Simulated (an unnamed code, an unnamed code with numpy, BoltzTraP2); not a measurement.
**Strain and the band edges of Ba2SeO (invented, CuAu-ordered zincblende type)**

What does a small strain do to the gap and valleys of Ba2SeO (invented, CuAu-ordered zincblende type)? The cell was relaxed beforehand at this level; its volume lies 17.1 % under that of the starting entry.

Main program and level: unnamed code; DFT PBE, scalar-relativistic, plane waves, PAW.

Report form: the programs' logs are mostly left out.

### Step 1. The starting structure

Symmetry: P-4m2, No. 115, tetragonal system. The conventional cell has a = 4.668 Å, b = 4.668 Å, c = 6.527 Å, α = 90.00°, β = 90.00°, γ = 90.00°. Nearest to O lie 4 Ba at 2.64 Å. Nearest to Se lie 4 Ba at 3.10 Å. Ba has 2 O at 2.64 Å and 2 Se at 3.10 Å nearest. Farther neighbours and most contacts between anions are not listed.

### Step 2. Tighter thresholds

The runs that follow take small differences, which need a base closer to rest than an ordinary relaxation gives.

The input, input.yaml:

```yaml
crystal:
  lattice:
    - [4.6678727567, 0.0, 0.0]
    - [0.0, 4.6678727567, 0.0]
    - [0.0, 0.0, 6.5266959482]
  atoms:
    - { symbol: O, position: [0.0, 0.0, 0.0] }
    - { symbol: Se, position: [0.5, 0.5, 0.5] }
    - { symbol: Ba, position: [0.0, 0.5, 0.1876489395] }
    - { symbol: Ba, position: [0.5, 0.0, 0.8123510605] }
kpoints:
  mp_grid: { grid: [6, 6, 4] }
hamiltonian:
  xc: pbe
scf:
  occupations: { method: fixed }
output:
  forces: true
  stress: true
  eigenvalues: true
relax:
  adjacent_minimum: "off"
  f_tol: 0.001
  max_steps: 60
  cell: { stress_tol: 0.01 }
```

On the command line:

```
$ dft run input.yaml --threads 2 --pin off --max-ram 5120MiB --backend cpu --events-out ev --progress --plain --runs-dir out
```

The job ended after 35 s (2 threads of Intel Xeon Platinum 8488C (Sapphire Rapids), shared host; peak memory 0.49 GiB; 68 s of CPU time).

Step by step:

```csv
step,energy less that of the first step (eV),largest force component (eV/Å),pressure (GPa),volume (Å³)
1,0.0000,0.0029,-0.01,142.21
2,-0.0001,0.0071,0.01,142.09
3,-0.0001,0.0012,0.00,142.12
4,-0.0001,0.0023,0.00,142.13
5,-0.0001,0.0046,0.00,142.12
6,-0.0001,0.0027,0.00,142.10
7,-0.0001,0.0005,0.00,142.09
8*,-0.0001,0.0005,0.00,142.09
```

Relaxation steps marked * repeat the geometry before them on a plane-wave basis chosen anew for their cell, so energy and pressure can jump there.

The run keeps the 8 symmetry operations that it works with, so distortions that break them were not tested.

```csv
"conventional cell, symmetrised",before,after,change
a (Å),4.668,4.679,+0.2 %
b (Å),4.668,4.679,+0.2 %
c (Å),6.527,6.491,-0.5 %
volume (Å³/atom),35.55,35.52,-0.1 %
```

The relaxed structure:

```cif
data_structure
_symmetry_space_group_name_H-M 'P 1'
_symmetry_Int_Tables_number 1
_cell_length_a 4.6786
_cell_length_b 4.6786
_cell_length_c 6.4911
_cell_angle_alpha 90.000
_cell_angle_beta 90.000
_cell_angle_gamma 90.000
_cell_volume 142.09
loop_
_atom_site_label
_atom_site_type_symbol
_atom_site_fract_x
_atom_site_fract_y
_atom_site_fract_z
_atom_site_occupancy
O1 O 0.00000 0.00000 0.00000 1
Se2 Se 0.50000 0.50000 0.50000 1
Ba3 Ba 0.00000 0.50000 0.18689 1
Ba4 Ba 0.50000 0.00000 0.81311 1
```

Numbers from this step:

```
free energy                         : -17941.4729 eV
pressure                            : -4.74e-4 GPa
energy per atom                     : -4485.3682 eV
volume per atom                     : 35.52 Å³
VBM k                               : 0, 0, 0
CBM k                               : 0, 0, 0
gap on the ground-state mesh        : 1.843 eV
direct gap on the ground-state mesh : 1.843 eV
```

The cell shrank by 0.1 % in volume.

### Step 3. Curvature at the band edges

Central differences along 13 directions give the curvature at each extremum. Two step lengths are used, which the caption names.

The input, input.yaml:

```yaml
crystal:
  lattice:
    - [4.6786248088, 0.0, 0.0]
    - [0.0, 4.6786248088, 0.0]
    - [0.0, 0.0, 6.4910753889]
  atoms:
    - { symbol: O, position: [0.0, 0.0, 0.0] }
    - { symbol: Se, position: [0.5, 0.5, 0.5] }
    - { symbol: Ba, position: [0.0, 0.5, 0.1868925938] }
    - { symbol: Ba, position: [0.5, 0.0, 0.8131074062] }
kpoints:
  mp_grid: { grid: [6, 6, 4] }
hamiltonian:
  xc: pbe
scf:
  occupations: { method: gaussian, width: 0.01 }
  n_extra_bands: 10
output:
  eigenvalues: true
  eigenstates:
    kpoints:
      - [0.0, 0.0, 0.0]
      - [0.00595701, 0.0, 0.0]
      - [0.0, 0.00595701, 0.0]
      - [0.0, 0.0, 0.008264694]
      - [0.004212242, 0.004212242, 0.0]
      - [0.004212242, -0.004212242, 0.0]
      - [0.004212242, 0.0, 0.005844021]
      - [0.004212242, 0.0, -0.005844021]
      [... 151 more points cut here ...]
checkpoint:
  read: start.run
  write: ck
  compress: false
  write_wavefunctions: false
  write_every: 100000
```

The job ended after 18 s (2 threads; peak memory 0.66 GiB).

Numbers from this step:

```
free energy                     : -17941.4730 eV
gap                             : 1.843 eV
least direct gap at the extrema : 1.843 eV
```

Principal masses from central differences at 0.008 and 0.03 1/Å; none where several bands meet, where no mass tensor could be fitted or where the gap at the point is too small for a parabola. Band extrema:

```csv
band,point,k1,k2,k3,valleys in the zone,degeneracy,E - E_VBM (eV),direct gap there (eV),m1 (m_e),m2 (m_e),m3 (m_e),DOS mass of one valley (m_e),conductivity mass (m_e),non-parabolicity (1/eV)
conduction,Γ,0,0,0,1,1,1.843,1.843,0.319,0.476,0.476,0.417,0.409,-
valence,Γ,0,0,0,1,2,0,1.843,-,-,-,-,-,-
valence,Γ-M 0.84,0.4219,0.4219,0,4,1,-0.0841,3.156,2.48,6.43,6.84,4.78,4.26,-
```

The refined gap is 1.843 eV, within a few meV of the value on the ground-state mesh. Spin–orbit coupling is left out, and with these heavy atoms it can move the edges and change the masses.

### Step 4. Strained cell: uniform, +0.5 %

Uniform scaling of the cell gives the volume potentials and the stiffness against it.

The cell differs from the one that the last finished run ended in (a 4.679 → 4.702 Å, b 4.679 → 4.702 Å, c 6.491 → 6.524 Å).

The input, input.yaml:

```yaml
crystal:
  lattice:
    - [4.7020179328, 0.0, 0.0]
    - [0.0, 4.7020179328, 0.0]
    - [0.0, 0.0, 6.5235307659]
  atoms:
    - { symbol: O, position: [0.0, 0.0, 0.0] }
    - { symbol: Se, position: [0.5, 0.5, 0.5] }
    - { symbol: Ba, position: [0.0, 0.5, 0.1868925938] }
    - { symbol: Ba, position: [0.5, 0.0, 0.8131074062] }
kpoints:
  mp_grid: { grid: [6, 6, 4] }
hamiltonian:
  xc: pbe
scf:
  occupations: { method: gaussian, width: 0.01 }
  n_extra_bands: 8
output:
  forces: true
  stress: true
  eigenvalues: true
  eigenstates: { kpoints: [[0.0, 0.0, 0.0], [0.0, 0.0, 0.0]] }
  write_potential: true
  volumetric_format: npy
relax:
  adjacent_minimum: "off"
  f_tol: 0.002
  max_steps: 30
```

Wall time 17 s (2 threads); peak memory 0.51 GiB.

Hardly anything moved in the relaxation; the energy changed by under 0.2 meV an atom.

From the run's Fermi level; bands 1 to 21 are filled. Levels at the listed points:

```csv
k1,k2,k3,band 19 (eV),band 20 (eV),band 21 (eV),band 22 (eV),band 23 (eV),band 24 (eV)
0,0,0,-1.769,-0.913,-0.913,0.9129,2.344,3.234
0,0,0,-1.769,-0.913,-0.913,0.9129,2.344,3.234
```

The pressure is -0.49 GPa.

### Step 5. Strained cell: uniform, -0.5 %

The opposite sign, so that central differences cancel the even orders.

The cell differs from the one that the last finished run ended in (a 4.702 → 4.655 Å, b 4.702 → 4.655 Å, c 6.524 → 6.459 Å).

input.yaml, as its differences from that of step 4:

```diff
@@ -2,5 +2,5 @@
   lattice:
-    - [4.7020179328, 0.0, 0.0]
-    - [0.0, 4.7020179328, 0.0]
-    - [0.0, 0.0, 6.5235307659]
+    - [4.6552316847, 0.0, 0.0]
+    - [0.0, 4.6552316847, 0.0]
+    - [0.0, 0.0, 6.458620012]
   atoms:
```

Wall time 17 s (2 threads); peak memory 0.51 GiB.

Hardly anything moved in the relaxation; the energy changed by under 0.2 meV an atom.

From the run's Fermi level; bands 1 to 21 are filled. Levels at the listed points:

```csv
k1,k2,k3,band 19 (eV),band 20 (eV),band 21 (eV),band 22 (eV),band 23 (eV),band 24 (eV)
0,0,0,-1.848,-0.9298,-0.9298,0.9298,2.334,3.248
0,0,0,-1.848,-0.9298,-0.9298,0.9298,2.334,3.248
```

The pressure is 0.52 GPa.

### Step 6. Strained cell: along x, +0.5 %

A stretch along x gives the potentials and stresses for that axis.

The cell differs from the one that the last finished run ended in (a 4.655 → 4.702 Å, b 4.655 → 4.679 Å, c 6.459 → 6.491 Å).

input.yaml, as its differences from that of step 5:

```diff
@@ -2,5 +2,5 @@
   lattice:
-    - [4.6552316847, 0.0, 0.0]
-    - [0.0, 4.6552316847, 0.0]
-    - [0.0, 0.0, 6.458620012]
+    - [4.7020179328, 0.0, 0.0]
+    - [0.0, 4.6786248088, 0.0]
+    - [0.0, 0.0, 6.4910753889]
   atoms:
```

The job ended after 25 s (2 threads; peak memory 0.54 GiB).

No atom moved by 0.005 Å in the relaxation.

From the run's Fermi level; bands 1 to 21 are filled. Levels at the listed points:

```csv
k1,k2,k3,band 19 (eV),band 20 (eV),band 21 (eV),band 22 (eV),band 23 (eV),band 24 (eV)
0,0,0,-1.79,-0.9265,-0.9184,0.9184,2.337,3.241
0,0,0,-1.79,-0.9265,-0.9184,0.9184,2.337,3.241
```

### Step 7. Strained cell: along x, -0.5 %

The same strain reversed: the difference of the two runs gives the linear term.

The cell differs from the one that the last finished run ended in (a 4.702 → 4.655 Å).

input.yaml, as its differences from that of step 6:

```diff
@@ -2,3 +2,3 @@
   lattice:
-    - [4.7020179328, 0.0, 0.0]
+    - [4.6552316847, 0.0, 0.0]
     - [0.0, 4.6786248088, 0.0]
```

Elapsed: 24 s, on 2 threads; peak memory 0.54 GiB.

Hardly anything moved in the relaxation; the energy changed by under 0.2 meV an atom.

From the run's Fermi level; bands 1 to 21 are filled. Levels at the listed points:

```csv
k1,k2,k3,band 19 (eV),band 20 (eV),band 21 (eV),band 22 (eV),band 23 (eV),band 24 (eV)
0,0,0,-1.822,-0.9282,-0.9201,0.9201,2.337,3.237
0,0,0,-1.822,-0.9282,-0.9201,0.9201,2.337,3.237
```

### Step 8. Strained cell: along z, +0.5 %

A stretch along z gives the potentials and stresses for that axis.

The cell differs from the one that the last finished run ended in (a 4.655 → 4.679 Å, c 6.491 → 6.524 Å).

input.yaml, as its differences from that of step 7:

```diff
@@ -2,5 +2,5 @@
   lattice:
-    - [4.6552316847, 0.0, 0.0]
+    - [4.6786248088, 0.0, 0.0]
     - [0.0, 4.6786248088, 0.0]
-    - [0.0, 0.0, 6.4910753889]
+    - [0.0, 0.0, 6.5235307659]
   atoms:
```

Wall time 17 s (2 threads); peak memory 0.5 GiB; 34 s of CPU time.

From the run's Fermi level; bands 1 to 21 are filled. Levels at the listed points:

```csv
k1,k2,k3,band 19 (eV),band 20 (eV),band 21 (eV),band 22 (eV),band 23 (eV),band 24 (eV)
0,0,0,-1.801,-0.9145,-0.9145,0.9145,2.344,3.231
0,0,0,-1.801,-0.9145,-0.9145,0.9145,2.344,3.231
```

### Step 9. Strained cell: along z, -0.5 %

The cell differs from the one that the last finished run ended in (c 6.524 → 6.459 Å).

input.yaml, as its differences from that of step 8:

```diff
@@ -4,3 +4,3 @@
     - [0.0, 4.6786248088, 0.0]
-    - [0.0, 0.0, 6.5235307659]
+    - [0.0, 0.0, 6.458620012]
   atoms:
```

Wall time 18 s (2 threads); peak memory 0.5 GiB; 35 s of CPU time.

From the run's Fermi level; bands 1 to 21 are filled. Levels at the listed points:

```csv
k1,k2,k3,band 19 (eV),band 20 (eV),band 21 (eV),band 22 (eV),band 23 (eV),band 24 (eV)
0,0,0,-1.815,-0.9281,-0.9281,0.9281,2.334,3.252
0,0,0,-1.815,-0.9281,-0.9281,0.9281,2.334,3.252
```

### Step 10. Deformation potentials

Levels of different cells share no zero. Differences between bands need none; single edges are taken against the potential at the nuclei and a deep semicore band.

This step: DFT PBE, scalar-relativistic, plane waves, PAW (unnamed code with numpy post-processing).

This step gave:

```
modulus for uniform scaling (Voigt)     : 33.8 GPa
conduction volume potential             : -1.554 eV, from the deepest semicore band
valence volume potential                : -0.434 eV, from the deepest semicore band
longitudinal constants                  : 47.4, 47.4, 30.8 GPa, along x, y and z of the run's Cartesian frame, ions relaxed
effective acoustic potentials           : 2.4, 0.75 eV, electrons and holes, as the scattering model takes them: the volume part, with a shear part where a uniaxial potential or b and d were obtained; below cubic symmetry the r.m.s. over the strain directions that were run, each counted once
bulk modulus                            : 30.1 GPa
volume deformation potential of the gap : -1.12 eV, dE_gap/dlnV
pressure coefficient of the gap         : 129.7 meV/GPa
```

Central differences at +-0.005; hydro per unit volume strain; mean over a degenerate set; potential at the nuclei: smooth potential under a Gaussian of 0.2 Å, mean over atoms; neither reference gives absolute potentials. Deformation, by row:

```csv
strain,band,point,kx (Å⁻¹),ky (Å⁻¹),kz (Å⁻¹),"dE/d(strain), from the electrostatic potential at the nuclei (eV)",the same from the deepest semicore band (eV),lowest branch less the mean (eV),highest branch less the mean (eV)
hydro,conduction,Γ,0,0,0,0.149,-1.554,-,-
hydro,valence,Γ,0,0,0,1.27,-0.434,0,0
xx,conduction,Γ,0,0,0,0.544,-0.672,-,-
xx,valence,Γ,0,0,0,0.881,-0.335,-0.807,0.807
zz,conduction,Γ,0,0,0,-0.666,-3.331,-,-
zz,valence,Γ,0,0,0,2.064,-0.601,0,0
```

One per cent more volume, by uniform scaling, moves the gap of 1.84 eV by -11 meV.

### Step 11. Summary of results

| Item | Value |
| --- | --- |
| modulus for uniform scaling (Voigt) | 33.8 GPa |
| conduction volume potential | -1.554 eV, from the deepest semicore band |
| valence volume potential | -0.434 eV, from the deepest semicore band |
| longitudinal constants | 47.4, 47.4, 30.8 GPa, along x, y and z of the run's Cartesian frame, ions relaxed |
| effective acoustic potentials | 2.4, 0.75 eV, electrons and holes, as the scattering model takes them: the volume part, with a shear part where a uniaxial potential or b and d were obtained; below cubic symmetry the r.m.s. over the strain directions that were run, each counted once |
| bulk modulus | 30.1 GPa |
| volume deformation potential of the gap | -1.12 eV, dE_gap/dlnV |
| pressure coefficient of the gap | 129.7 meV/GPa |

The gap changes by -1.12 eV per unit of uniform volume strain, and by 130 meV per GPa of hydrostatic pressure. Uniform shrinking of the cell opens the gap. Pressure strains the axes unevenly, so the pressure coefficient follows from the strain along each axis and is not the volume potential over the bulk modulus. Differences between bands need no reference. Shifts of a single edge depend on the reference, and neither one used here is absolute. Spin–orbit coupling is left out, which can shift and split bands of the heavier elements. The structure was built on a prototype and is not known to exist; its stability against other structures was not tested. Heavy hole masses rest on level differences of a few meV, which the changing plane-wave count disturbs at this cutoff; they can be off by a quarter. Below cubic symmetry pressure strains the axes unequally, so the pressure coefficient is built from the potentials along the axes and differs from −a/B.

[Launcher and loader lines and one remark on files are left out of these logs.]

[Logs are printed without paths, hosts, clocks, repeated set-up lines and the standing remarks that a program may print on its own settings, such as how far it seeks lower states.]

[Hosts, paths, dates, database ids (printed as entryN), source tags and the programs' standing remarks are cut or masked in the printed files.]
